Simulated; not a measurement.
# Quasiparticle gap of Sb (honeycomb multilayer), part 2 of 2

Wanted: the gap of Sb (honeycomb multilayer) with a many-body correction, and the time that it takes.

PBE, then G0W0 on it, plane waves, PAW. Known limits of the many-body steps: finite bands, screening cutoff and k mesh; no spin-orbit coupling in G0W0; screening cutoff under 40 eV in some runs.

So far. Step 2 (Bands along the symmetry lines): Over mesh and path the gap is 0.661 eV, from k = (0.067, 0.067, 0.000) to k = (0.000, 0.333, 0.000). The least direct gap found is 1.100 eV, at k = (0.250, 0.000, 0.000). The program's warnings for this run: xc potential rough in thin density. Step 3 (G0W0 on the 3×3×1 mesh): Over all 3 irreducible mesh points the G0W0 gap is 0.604 eV, from k = Γ to k = (0.000, 0.333, 0.000). The PBE gap of this run on the mesh is 0.754 eV.

In doubt: masses and optical values from hybrid runs of this build are listed as unsure (in some of the runs), which bears on the screening that GW takes from such a start.

## Step 4: Spin-orbit coupling in PBE

This run has two-component orbitals with spin-orbit coupling.

This step: DFT, PBE with spin-orbit coupling, plane waves, PAW; PAW set soft_1.

Contents of input.yaml:

```yaml
crystal:
  lattice:
    - [4.0788633379, 0.0, 0.0]
    - [-2.0394316689, 3.5323992692, 0.0]
    - [0.0, 0.0, 49.1]
  atoms:
    - { symbol: Sb, position: [0.3333333333, 0.6666666667, 0.4016049254] }
    - { symbol: Sb, position: [0.6666666667, 0.3333333333, 0.3681037913] }
    - { symbol: Sb, position: [0.6666666667, 0.3333333333, 0.5167586587] }
    - { symbol: Sb, position: [0.3333333333, 0.6666666667, 0.4832413413] }
    - { symbol: Sb, position: [0.3333333333, 0.6666666667, 0.6318962087] }
    - { symbol: Sb, position: [0.6666666667, 0.3333333333, 0.5983950746] }
  periodic: [true, true, false]
kpoints:
  mp_grid: { grid: [6, 6, 1] }
  band_path:
    path:
      - [0.0, 0.0, 0.0]
      - [0.5, 0.0, 0.0]
      - [0.3333333333, 0.3333333333, 0.0]
      - [0.0666666667, 0.0666666667, 0.0]
      - [0.0, 0.3333333333, 0.0]
      - [0.25, 0.0, 0.0]
    npoints: 1
hamiltonian:
  xc: pbe
  pseudopotentials: { kind: paw_fr, paw: { folder: soft_1 } }
scf:
  occupations: { method: fermi_dirac, width: 0.02 }
  n_extra_bands: 12
magnetization:
  noncollinear: true
  spin_orbit: true
output:
  eigenvalues: true
  write_density: true
  write_potential: true
  elf: true
  volumetric_format: npy
```

On the command line:

```console
> dft run input.yaml --threads 4 --pin off --max-ram 17510MiB --backend cpu --events-out ev --progress --plain --runs-dir out
```

Numbers of over 12 decimals in the logs are rounded to 6 here.

Output:

```text
[...]
non-collinear run that drives no moment, with spin-orbit: no starting moment large enough to seed its density (crystal.atoms[].spin), no starting occupations that ask for one, no magnetisation constraint and no magnetic field, so the semilocal B_xc is pinned to zero
Crystal: 6 atoms, lattice volume = 707.441 Å³
Basis set: ecut = 420 eV, 13773 PW (Γ)
Bands: 102, of which v1, the nominal top of the filled ones, is band 90 counted from 1 (89 counted from 0)
Symmetry: 12 space group operations + 12 with time reversal
[...]
k-points: 7 of 36
Projection manifold: j_resolved (fully-relativistic pseudo-atomic orbitals)
[...]
SCF iter   1: F=—  HF=-38921.412202 eV  |F-HF|=—  |Δ(HF+E_count)|=         —  Δρ=9.76e-3  dr2=7.23e-1  dr2_m=0.00e0 (ungated)  ethr=7.96e-4  |M|=0.00e0 ∫|m|=0.00e0 μB  |m|>n=0.0e0 m-floor=0.0e0 τ_xc=0.0e0  β_m=0.30  ⟨swp⟩=2.0  Hψ=2541  notcnv=0
[...]
spin=Noncollinear: Resta preconditioning applied to the charge; magnetization (m_x, m_y, m_z) channels mix plain (no charge-response kernel on spin).
SCF iter   2: F=—  HF=-38921.364175 eV  |F-HF|=—  |Δ(HF+E_count)|=   4.80e-2  Δρ=7.15e-3  dr2=3.88e-1  dr2_m=0.00e0 (ungated)  ethr=7.96e-4  |M|=0.00e0 ∫|m|=0.00e0 μB  |m|>n=0.0e0 m-floor=0.0e0 τ_xc=0.0e0  β_m=0.65  ⟨swp⟩=2.0  Hψ=425  notcnv=0
[...]
SCF iter   9: F=-38921.324537 eV  HF=-38921.324537 eV  |F-HF|=9.39e-9  |Δ(HF+E_count)|=   3.45e-7  Δρ=1.10e-6  dr2=1.20e-8  dr2_m=0.00e0 (ungated)  ethr=1.11e-10  |M|=0.00e0 ∫|m|=0.00e0 μB  |m|>n=0.0e0 m-floor=0.0e0 τ_xc=0.0e0  ⟨swp⟩=8.0  Hψ=1455  notcnv=0
SCF 1 converged in 9 iterations: F = -38921.324537 eV  dr2 = 1.20e-8
[...]
SCF converged after 9 iterations
Magnetization: |M| = 0.0000 μB,  M = (+0.0000, +0.0000, +0.0000) μB
Absolute magnetization: 0.0000 μB (∫|m|)
  site 0: m = (+0.0000, +0.0000, +0.0000) μB, |m| = 0.0000 μB  (R = 1.18 Å)
  site 1: m = (+0.0000, +0.0000, +0.0000) μB, |m| = 0.0000 μB  (R = 1.18 Å)
  site 2: m = (+0.0000, +0.0000, +0.0000) μB, |m| = 0.0000 μB  (R = 1.19 Å)
  site 3: m = (+0.0000, +0.0000, +0.0000) μB, |m| = 0.0000 μB  (R = 1.19 Å)
  site 4: m = (+0.0000, +0.0000, +0.0000) μB, |m| = 0.0000 μB  (R = 1.18 Å)
  site 5: m = (+0.0000, +0.0000, +0.0000) μB, |m| = 0.0000 μB  (R = 1.18 Å)
Free energy (F): -38921.324537 eV
[...]
Internal energy: -38921.324537 eV  (E = F + TS)
E sigma→0 (E₀):  -38921.324537 eV
Entropy (-TS):   -0.000000 eV (-0.000 meV/atom)
Fermi energy:    -4.193441 eV
[...]
--- Band table (eV; the first three rows and the last of 7) ---
  k-point 0: bands = [... 86 lower, -4.4706, -4.4706, -4.4416, -4.4416, -3.3221, -3.3221, -2.9934, -2.9934, ... 8 higher]
  k-point 1: bands = [... 86 lower, -5.1291, -5.1291, -4.5510, -4.5510, -3.1920, -3.1920, -2.9956, -2.9956, ... 8 higher]
  k-point 2: bands = [... 86 lower, -5.6212, -5.6212, -5.2316, -5.2316, -3.9170, -3.9170, -3.5071, -3.5071, ... 8 higher]
  k-point 6: bands = [... 86 lower, -6.4144, -6.4144, -6.2165, -6.2165, -3.7343, -3.7343, -3.4075, -3.4075, ... 8 higher]
```

Elapsed: 72 s, on 4 threads of Arm Neoverse V1, shared host; peak memory 3.7 GiB.

This step gave:

| Property | Result |
| --- | --- |
| gap | 0.5246 eV |
| valence top at | Γ |
| conduction bottom at | k = (0.000, 0.333, 0.000) |
| least direct gap | 1.062 eV |
| cell height | 49.10 Å |
| thickness between outer atoms | 12.95 Å |
| ionisation potential (top face) | 4.441 eV |
| electron affinity (top face) | 3.917 eV |

Over mesh and listed points the gap is 0.525 eV, from k = Γ to k = (0.000, 0.333, 0.000). The least direct gap found is 1.062 eV, at k = (0.250, 0.000, 0.000). PBE+SOC against PBE: 0.525 − 0.661 = −0.136 eV. Mesh, set of files and cutoff are the same, but the valence top lies at another k point, so this need not be the shift of one pair of states. The spin-orbit run sees mesh and listed points alone, so its gap is an upper bound: the coupling can move an edge off these points, and the change over the zone, its sign included where it is small, is not known. The program's warnings for this run: xc potential rough in thin density.

## Step 5: The runs together

Each gap is the least one over the points named; times are wall times on shared hosts, not benchmarks. A G0W0 time includes the run's own self-consistent start. Runs with listed points see these and the mesh alone, so an edge that moves elsewhere is missed. Rows marked * are further runs, not shown as steps, whose inputs differ from the G0W0 step on the same start in the columns given; solver thresholds can differ too.

```csv
level,mesh,"files, cutoff","bands summed, screening",points,gap (eV),valence top,conduction bottom,least direct gap (eV),time
PBE,6×6×1,"soft_1 PAW, 420 eV",-,mesh and path,0.661,"(0.067, 0.067, 0.000)","(0.000, 0.333, 0.000)",1.100,11 s
PBE+SOC,6×6×1,"soft_1 PAW, 420 eV",-,mesh and listed points,0.525,Γ,"(0.000, 0.333, 0.000)",1.062,72 s
G0W0@PBE*,3×3×1,"soft_1 PAW, 420 eV","391, 36 eV",all 3 irreducible mesh points,0.498,Γ,"(0.000, 0.333, 0.000)",1.228,49 s
G0W0@PBE,3×3×1,"soft_1 PAW, 420 eV","886, 65 eV",all 3 irreducible mesh points,0.604,Γ,"(0.000, 0.333, 0.000)",1.349,3.9 min
```

## Step 6: Results

| Quantity | Value |
| --- | --- |
| PBE gap over mesh and path | 0.661 eV, from k = (0.067, 0.067, 0.000) to k = (0.000, 0.333, 0.000) |
| G0W0@PBE gap over all 3 irreducible mesh points | 0.604 eV, from k = Γ to k = (0.000, 0.333, 0.000) |
| PBE+SOC gap over mesh and listed points | 0.525 eV |
| GW settings | 3×3×1 mesh, 841 empty bands, screening to 65 eV, PAW set soft_1 files |
| known limits | finite bands, screening cutoff and k mesh; no spin-orbit coupling in G0W0; screening cutoff under 40 eV in some runs |

In words: Over all 3 irreducible mesh points the G0W0 gap is 0.604 eV, from k = Γ to k = (0.000, 0.333, 0.000). The PBE gap of this run on the mesh is 0.754 eV. The two states that bound the G0W0 gap lie that far apart at the start, so the correction of the gap is 0.604 − 0.754 = −0.150 eV. The valence state moves by −4.443 − (−4.511) = +0.068 eV and the conduction state by −3.839 − (−3.758) = −0.081 eV, on the run's own scale; with 391 bands the edge states move by +0.356 and +0.101 eV, so the split between the edges depends on the bands and cutoff. Over mesh and path, PBE puts the valence top at k = (0.067, 0.067, 0.000), where no G0W0 correction was computed. The G0W0 gap over the whole zone is therefore not known from this run; at its settings it can only be equal to or under the 0.604 eV found, and no correction is carried over from another point. For the start itself the gap is 0.661 eV over mesh and path and 0.754 eV on the mesh of the G0W0 run, in runs that differ in mesh (6×6×1 and 3×3×1). From 391 bands and 36 eV to 886 bands and 65 eV the gap moves by 0.604 − 0.498 = +0.106 eV; bands and screening cutoff rise together, so their parts are not told apart. Two runs can't test a law of convergence, so the limit is not known. G0W0 on other starts in this series, not shown as steps and not all at these settings: 0.809 eV on HSE06 (3×3×1, soft_1 PAW, 436 bands, 39 eV). PBE+SOC against PBE: 0.525 − 0.661 = −0.136 eV. Mesh, set of files and cutoff are the same, but the valence top lies at another k point, so this need not be the shift of one pair of states. The spin-orbit run sees mesh and listed points alone, so its gap is an upper bound: the coupling can move an edge off these points, and the change over the zone, its sign included where it is small, is not known. What spin-orbit coupling does to the G0W0 levels was not computed, so no sum with the G0W0 gap is formed. The G0W0 runs are scalar-relativistic. No pair of G0W0 runs that differ in the mesh alone is shown (3×3×1 is a supercell whose nearest images lie 12 Å apart), so the error from the mesh is not known here. G0W0 is shown with one set of atomic data (soft_1 PAW), so the error from the files is not known here. A screening cutoff under 40 eV is crude: G0W0@PBE with 391 bands at 36 eV.

[Paths, hosts, dates, memory and timing lines, banners, echoed tables and standing remarks are left out of the program output.]

[Logs are printed without paths, hosts, clocks, repeated set-up lines and the standing remarks that a program may print on its own settings, such as how far it seeks lower states.]

[Runs of the session that timed out or met a known fault of the program may be left out.]

[Cells called generated may have been cut or substituted from an entry of the Crystallography Open Database or the Materials Project.]

[Hosts, paths, dates, database ids (printed as entryN), source tags and the programs' standing remarks are cut or masked in the printed files.]
